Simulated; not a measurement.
# Simulated STM of Pd(322), part 2 of 2

Wanted: filled- and empty-state images of Pd(322).

Plane-wave DFT, PBE, built-in PAW (the session's first sound run).

So far, work function, upper face (eV): step 2 (relaxation, PBE) 5.09; step 3 (band densities for the images, PBE) 5.11; step 4 (another functional: hamiltonian.xc = "r2scan") 5.11.

## (5) Another functional: hamiltonian.xc = "lda"

This step: plane-wave DFT, LDA, built-in PAW; Tersoff-Hamann images, but for the change named below.

The geometry is kept and the functional is LDA; other changes against the main runs: but for the change named below files.

input.yaml

```yaml
crystal:
  lattice:
    - [2.75064538, 0.0, 0.0]
    - [0.0, 11.34120144, 0.0]
    - [0.0, 0.0, 25.9629040232]
  atoms:
    - { symbol: Pd, position: [0.5, 0.38235294, 0.3273901869] }
    - { symbol: Pd, position: [0.0, 0.17647059, 0.3455596409] }
    - { symbol: Pd, position: [0.5, 0.97058824, 0.3637290949] }
    - { symbol: Pd, position: [0.0, 0.76470588, 0.3818985489] }
    - { symbol: Pd, position: [0.5, 0.55882353, 0.4000680029] }
    - { symbol: Pd, position: [0.0, 0.35294118, 0.4182374569] }
    - { symbol: Pd, position: [0.5, 0.1456938299, 0.4391369846] }
    - { symbol: Pd, position: [0.0, 0.9395839268, 0.4572530087] }
    - { symbol: Pd, position: [0.5, 0.7327905499, 0.474837742] }
    - { symbol: Pd, position: [0.0, 0.5261190913, 0.4933422379] }
    - { symbol: Pd, position: [0.5, 0.3198022355, 0.512550378] }
    - { symbol: Pd, position: [0.0, 0.1154297579, 0.5326514083] }
    - { symbol: Pd, position: [0.5, 0.9089423314, 0.5498778868] }
    - { symbol: Pd, position: [0.0, 0.7022413438, 0.5672911722] }
    - { symbol: Pd, position: [0.5, 0.4939666856, 0.5853394854] }
    - { symbol: Pd, position: [0.0, 0.2873859785, 0.6090755301] }
    - { symbol: Pd, position: [0.5, 0.0828320771, 0.6260067365] }
    - { symbol: Pd, position: [0.0, 0.8781943365, 0.6431996399] }
    - { symbol: Pd, position: [0.5, 0.6742784177, 0.6601792334] }
    - { symbol: Pd, position: [0.0, 0.4689011514, 0.6762518161] }
kpoints:
  mp_grid: { grid: [22, 6, 1] }
hamiltonian:
  xc: lda
scf:
  occupations: { method: fermi_dirac, width: 0.05 }
  convergence: { dr2_threshold: 1.0e-09 }
  n_extra_bands: 38
efield:
  axis: 3
  dipole_correction: true
  ramp_position: 0.97
  ramp_width: 0.06
output:
  band_densities: [{ e_range: [-0.5, 0] }, { e_range: [0, 0.5] }]
  write_potential: true
  write_density: true
  volumetric_format: npy
```

On the command line:

```sh
dft run input.yaml --threads 4 --pin off --max-ram 12288MiB --backend cpu --events-out ev --progress --plain --runs-dir out
```

Elapsed: 4.9 min, on 4 threads of Intel Xeon Platinum 8488C (Sapphire Rapids), shared host; peak memory 9.2 GiB.

Numbers from this step:

```yaml
energy_at_zero_smearing: -136882.7477 eV
work_function_upper_face: 5.525 eV
work_function_lower_face: 5.498 eV
dipole_along_the_normal: -0.004649 e·Å
decay_constant_at_minus_0p5_v: 1.316 Å⁻¹
decay_constant_at_plus_0p5_v: 1.227 Å⁻¹
step_between_the_vacuum_levels: 0.02696 eV
```

The work function comes to 5.52 eV, +0.41 eV from the first level.

## (6) A changed input

This step: plane-wave DFT, PBE, built-in PAW; Tersoff-Hamann images.

A run with a changed input: it repeats the earlier run that gave the images with kpoints.mp_grid.grid from [22, 6, 1] to [6, 2, 1]; its output block differs too.

Edit input.yaml of step 5 so:

```diff
@@ -27,5 +27,5 @@
 kpoints:
-  mp_grid: { grid: [22, 6, 1] }
+  mp_grid: { grid: [6, 2, 1] }
 hamiltonian:
-  xc: lda
+  xc: pbe
 scf:
```

The job ended after 43 s (4 threads; peak memory 3.8 GiB; 2.7 min of CPU time).

| quantity | this run | earlier run | difference |
| --- | --- | --- | --- |
| work function, upper face (eV) | 5.081 | 5.112 | -0.031 |
| work function, lower face (eV) | 5.055 | 5.086 | -0.031 |
| dipole along the normal (e·Å) | -0.004495 | -0.004426 | -6.9e-5 |
| decay constant at -0.5 V (Å⁻¹) | 1.314 | 1.262 | 0.052 |
| decay constant at +0.5 V (Å⁻¹) | 1.168 | 1.176 | -0.0085 |

What moves beyond 0.01 in its unit (for the dipole 0.5 % and 5e-5 e·Å): decay constant at -0.5 V (+0.0521 Å⁻¹), work function, lower face (-0.0314 eV), work function, upper face (-0.031 eV) and dipole along the normal (-6.88e-05 e·Å).

The change shows in the results, which are not taken further.

## (7) A changed input

An input spoilt on purpose, to show how the run answers: it repeats the earlier run that gave the images with basis.ecutwfc to 400 K, and scf.max_iter set to 75; its output block differs too.

Edit input.yaml of step 6 so:

```diff
@@ -27,3 +27,3 @@
 kpoints:
-  mp_grid: { grid: [6, 2, 1] }
+  mp_grid: { grid: [22, 6, 1] }
 hamiltonian:
@@ -34,2 +34,3 @@
   n_extra_bands: 38
+  max_iter: 75
 efield:
@@ -44 +45,3 @@
   volumetric_format: npy
+basis:
+  ecutwfc: "400 K"
```

Wall time 0.05 s (4 threads); peak memory 0.094 GiB.

The input was rejected at the start.

The program's message: “Error: inconsistent input (scf.n_extra_bands, basis.ecutwfc, kpoints): n_bands = 218 exceeds the smallest per-k basis n_pw = 0 (k-point 2, counted from 0 among those solved) — raise basis.ecutwfc”

The fault put into the input: a cutoff in the wrong unit.

## (8) What came out

```json
{
  "work function": "5.11 eV",
  "filled states, sample bias -0.1 V, setpoint the mean density at 4 Å": "corrugation 1.3 Å, highest over Pd",
  "filled states, sample bias -0.5 V, setpoint the mean density at 4 Å": "corrugation 1.3 Å, highest over Pd",
  "filled states, sample bias -1 V, setpoint the mean density at 4 Å": "corrugation 1.2 Å, highest over Pd",
  "empty states, sample bias +0.1 V, setpoint the mean density at 4 Å": "corrugation 1.4 Å, highest over Pd",
  "empty states, sample bias +0.5 V, setpoint the mean density at 4 Å": "corrugation 1.2 Å, highest over Pd",
  "empty states, sample bias +1 V, setpoint the mean density at 2.5 Å": "corrugation 1.4 Å, highest over Pd",
  "empty states, sample bias +1 V, setpoint the mean density at 4 Å": "corrugation 1.1 Å, highest over Pd"
}
```

What this shows: The bright spots lie over Pd in the filled states and over Pd in the empty states, with corrugations from 1.1 to 1.4 Å. Between 3 and 5 Å the density falls as exp(−2κz) with κ from 1.13 to 1.29 Å⁻¹, so the current drops by a factor of 9.6 to 13 per ångström. On this stepped face the corrugation is mostly the profile of the step. Windows of 0.1 eV or less hold few states of the mesh, so their images are sensitive to sampling. The Tersoff-Hamann model takes an s-wave tip and leaves out forces between tip and sample. Images nearer than 3 Å are at the edge of what it can describe. The in-plane cell was held at the value typed in, not relaxed. Spin-orbit coupling is left out, which matters for the bands of elements this heavy.

[Logs are printed without paths, hosts, clocks, repeated set-up lines and the standing remarks that a program may print on its own settings, such as how far it seeks lower states.]

[Hosts, paths, dates, database ids (printed as entryN), source tags and the programs' standing remarks are cut or masked in the printed files.]
